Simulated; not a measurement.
# Ta2CF2 monolayer: phonon inputs changed, part 2 of 2

Which inputs matter for the phonons of Ta2CF2 monolayer, and which break the run?

DFT PBE, scalar-relativistic, plane waves, PAW; PAW set soft_1.

So far, highest frequency on the path or at a solved wavevector (cm⁻¹): step 3 (response at finite wavevector) 763.

## 5. Test: symmetry off

The change under test: symmetry off. The result should not change, only the cost. Against the base run the input also has no q mesh.

This step: DFT PBE, scalar-relativistic, plane waves, PAW; PAW set soft_1.

File input.yaml:

```yaml
crystal:
  lattice:
    - [3.2057835833, 0.0, 0.0]
    - [-1.6028917917, 2.7762900222, 0.0]
    - [0.0, 0.0, 33.2]
  atoms:
    - { symbol: C, position: [0.0, 0.0, 0.3012048193] }
    - { symbol: Ta, position: [0.3333333333, 0.6666666667, 0.3339935188] }
    - { symbol: Ta, position: [0.6666666667, 0.3333333333, 0.2684161197] }
    - { symbol: F, position: [0.6666666667, 0.3333333333, 0.3761822113] }
    - { symbol: F, position: [0.3333333333, 0.6666666667, 0.2262274272] }
  symmetry: { detect: false }
  periodic: [true, true, false]
kpoints:
  mp_grid: { grid: [12, 12, 1] }
hamiltonian:
  xc: pbe
  pseudopotentials: { kind: paw, paw: { folder: soft_1 } }
scf:
  occupations: { method: methfessel_paxton, width: 0.2 }
output:
  eigenvalues: true
phonons:
  method: dfpt
```

Run with:

```sh
$ dft run input.yaml --threads 4 --pin off --max-ram 16384MiB --backend cpu --events-out ev --progress --plain --runs-dir out
```

Numbers of over 12 decimals in the logs are rounded to 6 here.

Log:

```text
[...]
Crystal: 5 atoms, lattice volume = 295.486 Å³
Basis set: ecut = 420 eV, 5847 PW (Γ), exchange–correlation on 48×48×450 points (8 copies of the dense FFT grid, shifted against one another)
Bands: 27, of which v1, the nominal top of the filled ones, is band 22 counted from 1 (21 counted from 0)
Symmetry: 1 space group operations
k-points: 74 of 144 (time reversal used)
[...]
SCF iter   1: F=—  HF=-21741.039845 eV  |F-HF|=—  |Δ(HF+E_count)|=         —  Δρ=5.78e-2  dr2=1.71e1  ethr=3.10e-3  ⟨swp⟩=10.6  Hψ=14060  notcnv=0
[...]
SCF iter  13: F=-21736.436297 eV  HF=-21736.436297 eV  |F-HF|=5.46e-11  |Δ(HF+E_count)|=  1.60e-10  S|Δr|=    0.00e0  Δρ=3.06e-8  dr2=1.92e-12  ethr=1.00e-12  ⟨swp⟩=19.3  Hψ=19162  notcnv=0
SCF 1 converged in 13 iterations: F = -21736.436297 eV  dr2 = 1.92e-12
[...]
SCF converged after 13 iterations
[...]
Free energy (F): -21736.436297 eV
[...]
Internal energy: -21736.435320 eV  (E = F + TS)
E sigma→0 (E₀):  -21736.436053 eV
Entropy (-TS):   -0.000978 eV (-0.196 meV/atom)
Fermi energy:    -3.802691 eV
Step filling:    the computed levels leave a gap of 0.0000 eV = 0.0 smearing widths at the electron count; against every level under it full and every level over it empty, smearing changes F+E_penalty+E_count by -4.538 meV and its σ→0 estimate by -4.294 meV
[...]
--- Band table (eV; the first three rows and the last of 74) ---
  k-point 0: bands = [... 18 lower, -8.9745, -8.9745, -5.5773, -5.5773, -4.3416, -3.2711, -2.4820, -2.4820, ... 1 higher]
  k-point 1: bands = [... 18 lower, -9.1847, -9.0063, -5.8088, -5.4190, -4.3077, -2.9588, -2.7084, -2.5271, ... 1 higher]
  k-point 2: bands = [... 18 lower, -9.4903, -9.0568, -6.3080, -4.9704, -4.2447, -3.0777, -2.5608, -2.3806, ... 1 higher]
  k-point 73: bands = [... 18 lower, -8.8665, -8.7792, -7.7826, -2.3090, -2.2611, -2.0872, -1.7749, -1.1393, ... 1 higher]
[...]
k mesh reduced under 1 symmetry operation, with k and −k counted as one. Each operation leaves every solved perturbation unchanged. A smaller set is not used because the run's symmetry group and k mesh have no further operation
  ASR residual: 4.424e-5 → 0.000e0 eV/Å²; symmetrization residual: 9.476e-6 eV/Å²
  ASR residual per site (eV/Å²): 4.42e-5 1.70e-5 1.10e-5 4.23e-5 3.79e-5
[...]
```

Run time: 5.9 min. Hardware: 4 threads of Arm Neoverse V1, shared host; peak memory 2.1 GiB; 23 min of CPU time.

This step gave:

| Property | Result |
| --- | --- |
| sum-rule residual before enforcement | 4.42e-5 eV/Å² |

Patterns of degenerate modes are one choice out of their space. The modes at Γ (shares of kinetic energy by element, %):

| mode | frequency (cm⁻¹) | symmetry | C % | Ta % | F % |
| --- | --- | --- | --- | --- | --- |
| 1 | 0.0 | acoustic | 3 | 88 | 9 |
| 2 | 0.0 | acoustic | 3 | 88 | 9 |
| 3 | 0.0 | acoustic | 3 | 88 | 9 |
| 4 | 145.4 | Eg | 0 | 93 | 7 |
| 5 | 145.4 | Eg | 0 | 93 | 7 |
| 6 | 171.8 | Eu | 0 | 9 | 91 |
| 7 | 171.8 | Eu | 0 | 9 | 91 |
| 8 | 189.6 | Eg | 0 | 7 | 93 |
| 9 | 189.6 | Eg | 0 | 7 | 93 |
| 10 | 205.4 | A1g | 0 | 80 | 20 |
| 11 | 382.4 | A2u | 0 | 10 | 90 |
| 12 | 410.7 | A1g | 0 | 20 | 80 |
| 13 | 564.0 | A2u | 97 | 2 | 1 |
| 14 | 762.3 | Eu | 97 | 3 | 0 |
| 15 | 762.3 | Eu | 97 | 3 | 0 |

With symmetry off the modes at Γ move by less than 0.1 cm⁻¹.

## 6. Test: cold smearing 0.2 eV

The change under test: cold smearing 0.2 eV. Smearing changes how the states near the Fermi level or the gap screen a displacement. Against the base run the input also has a 2×2×1 q mesh.

Changes to input.yaml since step 5:

```diff
@@ -11,3 +11,2 @@
     - { symbol: F, position: [0.3333333333, 0.6666666667, 0.2262274272] }
-  symmetry: { detect: false }
   periodic: [true, true, false]
@@ -19,3 +18,3 @@
 scf:
-  occupations: { method: methfessel_paxton, width: 0.2 }
+  occupations: { method: cold, width: 0.2 }
 output:
@@ -24 +23,10 @@
   method: dfpt
+  qmesh: [2, 2, 1]
+  temperatures: { t_max: 1000, t_step: 50 }
+  qpath:
+    path:
+      - [0.0, 0.0, 0.0]
+      - [0.5, 0.0, 0.0]
+      - [0.33333333, 0.33333333, 0.0]
+      - [0.0, 0.0, 0.0]
+    npoints: 10
```

Log:

```text
Warning: crystal.symmetry: narrowed to the stabiliser of the run's FFT grids — unitary ops 12 → 6. A phonons.method: dfpt run fills in the rows of the dynamical matrix that it does not solve by its symmetry operations, which is exact only for operations that map its FFT grids onto themselves: filled in by any other, the frequencies could depend on the order in which like atoms are typed, or, by more than the grids' own error, on where the crystal sits among the grids' points. Excluded: 6 operations. The run can therefore solve more perturbations, solve them on more k-points, or both, and cost more. [rest of the remark cut]
Engine: dft, aarch64-unknown-linux-gnu
Pseudopotentials: kind: paw
Pseudopotential: C, paw, valence charge 4, recommended cutoff 420 eV (normal), soft_1/C.paw
Pseudopotential: Ta, paw, valence charge 13, recommended cutoff 420 eV (normal), soft_1/Ta.paw
Pseudopotential: F, paw, valence charge 7, recommended cutoff 420 eV (normal), soft_1/F.paw
Functional definition: PBE
  parameter kappa = 0.804
  parameter beta = 0.066725
  exchange = pbe_x(kappa = kappa, mu = beta*pi^2/3)
  correlation = pbe_c(beta = beta)
Crystal: 5 atoms, lattice volume = 295.486 Å³
Basis set: ecut = 420 eV, 5847 PW (Γ), exchange–correlation on 48×48×450 points (8 copies of the dense FFT grid, shifted against one another)
Bands: 27, of which v1, the nominal top of the filled ones, is band 22 counted from 1 (21 counted from 0)
Symmetry: 12 space group operations
k-points: 19 of 144 (irreducible under 6 space group operations, time reversal used)
Non-local potential: C, projectors of the file, l = 0: 2, l = 1: 2, l = 2: 1
Non-local potential: Ta, projectors of the file, l = 0: 3, l = 1: 2, l = 2: 2, l = 3: 1
Non-local potential: F, projectors of the file, l = 0: 2, l = 1: 2, l = 2: 1
PAW form: soft (Blöchl's): semilocal exchange-correlation on the pseudo side does not see the compensation charge
PAW one-centre angular grid: C, 110 points (default); XC on 64 Gauss nodes
PAW one-centre angular grid: Ta, 590 points (default); XC on 64 Gauss nodes
PAW one-centre angular grid: F, 110 points (default); XC on 64 Gauss nodes
Initial density: superposition of atomic densities (neutral atoms: chi_scale 0, normalization atom)
Initial wavefunctions: pseudopotential atomic-orbital guess
Functional: x = pbe(κ = 0.804, μ = 0.219515), c = pbe(β = 0.066725)
SCF iter   1: F=—  HF=-21741.042031 eV  |F-HF|=—  |Δ(HF+E_count)|=         —  Δρ=5.78e-2  dr2=1.71e1  ethr=3.10e-3  ⟨swp⟩=10.9  Hψ=3584  notcnv=0
preconditioner: auto → LDOS  [insulator: Δε(μ)=0.274 eV  Ē_g=9.575 eV  σ=0.200 eV  W_gap=0.84  n_scr=20 (ndim 8)  ℏωp=10.6 eV  f_vac=0.767  D(μ)=0.74/eV (n_scr^D=6)  ε∞_Penn≈2.2  β→1.0]
SCF iter   2: F=—  HF=-21743.025076 eV  |F-HF|=—  |Δ(HF+E_count)|=    1.98e0  S|Δr|=    0.00e0  Δρ=7.80e-2  dr2=2.58e1  ethr=3.10e-3  ⟨swp⟩=6.9  Hψ=2027  notcnv=0  defer=8
SCF iter   3: F=—  HF=-21736.591355 eV  |F-HF|=—  |Δ(HF+E_count)|=    6.43e0  S|Δr|=    0.00e0  Δρ=1.56e-2  dr2=6.62e-1  ethr=3.10e-3  ⟨swp⟩=4.7  Hψ=1597  notcnv=0  defer=8
SCF iter   4: F=—  HF=-21736.452006 eV  |F-HF|=—  |Δ(HF+E_count)|=   1.39e-1  S|Δr|=    0.00e0  Δρ=3.93e-3  dr2=5.39e-2  ethr=1.50e-3  ⟨swp⟩=2.9  Hψ=1136  notcnv=0  defer=7
SCF iter   5: F=—  HF=-21736.438638 eV  |F-HF|=—  |Δ(HF+E_count)|=   1.34e-2  S|Δr|=    0.00e0  Δρ=1.16e-3  dr2=6.29e-3  ethr=1.23e-4  ⟨swp⟩=3.3  Hψ=1150  notcnv=0  defer=7
SCF iter   6: F=—  HF=-21736.437227 eV  |F-HF|=—  |Δ(HF+E_count)|=   1.41e-3  S|Δr|=    0.00e0  Δρ=3.98e-4  dr2=3.49e-4  ethr=1.43e-5  ⟨swp⟩=3.4  Hψ=1016  notcnv=0  defer=7
SCF iter   7: F=—  HF=-21736.437210 eV  |F-HF|=—  |Δ(HF+E_count)|=   1.69e-5  S|Δr|=    0.00e0  Δρ=1.28e-4  dr2=2.93e-5  ethr=7.94e-7  ⟨swp⟩=3.5  Hψ=1205  notcnv=0  defer=7
SCF iter   8: F=—  HF=-21736.437219 eV  |F-HF|=—  |Δ(HF+E_count)|=   8.51e-6  S|Δr|=    0.00e0  Δρ=2.20e-5  dr2=8.32e-7  ethr=6.67e-8  ⟨swp⟩=3.3  Hψ=1091  notcnv=0  defer=7
SCF iter   9: F=—  HF=-21736.437042 eV  |F-HF|=—  |Δ(HF+E_count)|=   1.77e-4  S|Δr|=    0.00e0  Δρ=4.52e-6  dr2=3.47e-8  ethr=1.89e-9  ⟨swp⟩=3.6  Hψ=1233  notcnv=0  defer=7
SCF iter  10: F=—  HF=-21736.437042 eV  |F-HF|=—  |Δ(HF+E_count)|=   9.43e-8  S|Δr|=    0.00e0  Δρ=1.23e-6  dr2=2.23e-9  ethr=7.88e-11  ⟨swp⟩=3.4  Hψ=1134  notcnv=0  defer=7
SCF iter  11: F=—  HF=-21736.437042 eV  |F-HF|=—  |Δ(HF+E_count)|=   2.40e-8  S|Δr|=    0.00e0  Δρ=2.30e-7  dr2=9.18e-11  ethr=5.07e-12  ⟨swp⟩=3.3  Hψ=1176  notcnv=0  defer=7
SCF iter  12: F=—  HF=-21736.437042 eV  |F-HF|=—  |Δ(HF+E_count)|=  8.37e-11  S|Δr|=    0.00e0  Δρ=7.93e-8  dr2=2.44e-11  ethr=1.00e-12  ⟨swp⟩=21.4  Hψ=5569  notcnv=0
SCF iter  13: F=-21736.437042 eV  HF=-21736.437042 eV  |F-HF|=5.09e-11  |Δ(HF+E_count)|=  8.37e-11  S|Δr|=    0.00e0  Δρ=3.23e-8  dr2=3.26e-12  ethr=1.00e-12  ⟨swp⟩=9.9  Hψ=3350  notcnv=0
SCF 1 converged in 13 iterations: F = -21736.437042 eV  dr2 = 3.26e-12
[...]
phonons: the bands overlap, so this run is a metal and interpolates without the dipole-dipole term. If the crystal is really an insulator or semiconductor, its LO-TO splitting is missing
NSCF: frozen V_eff on 19 k-points
WARN: eigensolver did not converge (k=0): 1 band(s) unlocked after 2 eigensolves, warm-restarted (20 sweeps on the last) at ethr=1.59e-12 eV (storage-precision floor; scheduled 1.00e-12 eV) (lowest unlocked band 26, counted from 0; max residual 8.56e-6 eV among the unlocked bands, 8.56e-6 eV over every band; other slots of this pass that fall short are told together in one closing line; warning suppressed until the next SCF loop or pass starts)
WARN: eigensolver did not converge in 5 slots of this pass, the one above among them; of largest residual over every band (k=4): 1 band(s) unlocked (lowest unlocked band 26, counted from 0; max residual 3.10e-4 eV among the unlocked bands, 3.10e-4 eV over every band); of lowest unlocked band (k=0): band 26
NSCF: frozen V_eff on 43 k-points
DFPT response loops at q = (0, 0, 0) (fractional): preconditioner auto → none (partly filled bands, converged f_vac=0.776); β = 0.50; Broyden in place of MSR1
NSCF: frozen V_eff on 86 k-points
DFPT response loops at q = (0, -0.5, 0) (fractional): mixed as the last ones told, above
```

The job ended after 4 min (4 threads; peak memory 1.5 GiB).

The run was cut off at the time limit after its SCF cycle had converged; no result of it is taken.

The program's message: “Warning: r”

## 7. Outcome

```
highest optical mode at the zone centre (no LO-TO term), base         : 762 cm⁻¹
lowest optical zone-centre mode, base                                 : 145 cm⁻¹
highest optical mode at the zone centre (no LO-TO term), symmetry off : 762 cm⁻¹
lowest optical zone-centre mode, symmetry off                         : 145 cm⁻¹
```

With Anderson mixing at beta 1.5 the run was refused at the start: mixing far too strong. With symmetry off the modes at Γ move by less than 0.1 cm⁻¹. With cold smearing 0.2 eV the run was stopped at its time limit after 240 s, which says nothing on the setting. The base run itself has imaginary modes: it ran to its end, but the structure is not a minimum. With no gap, or one that is small against the smearing, the frequencies hang on the k mesh and the smearing, most of all near Kohn anomalies. In a sheet or slab the interpolated bending branch near Γ is rough, since the rotational sum rule isn't imposed. Spin-orbit coupling is left out, which can matter for the heavy elements here. A phonon run warned that its eigensolver left some bands unconverged in a pass. The starting cell was built on a prototype and not taken from a measurement. These are harmonic frequencies at zero temperature: anharmonic shifts, linewidths and thermal expansion are left out.

[Logs are printed without paths, hosts, clocks, repeated set-up lines and the standing remarks that a program may print on its own settings, such as how far it seeks lower states.]

[Hosts, paths, dates, database ids (printed as entryN), source tags and the programs' standing remarks are cut or masked in the printed files.]
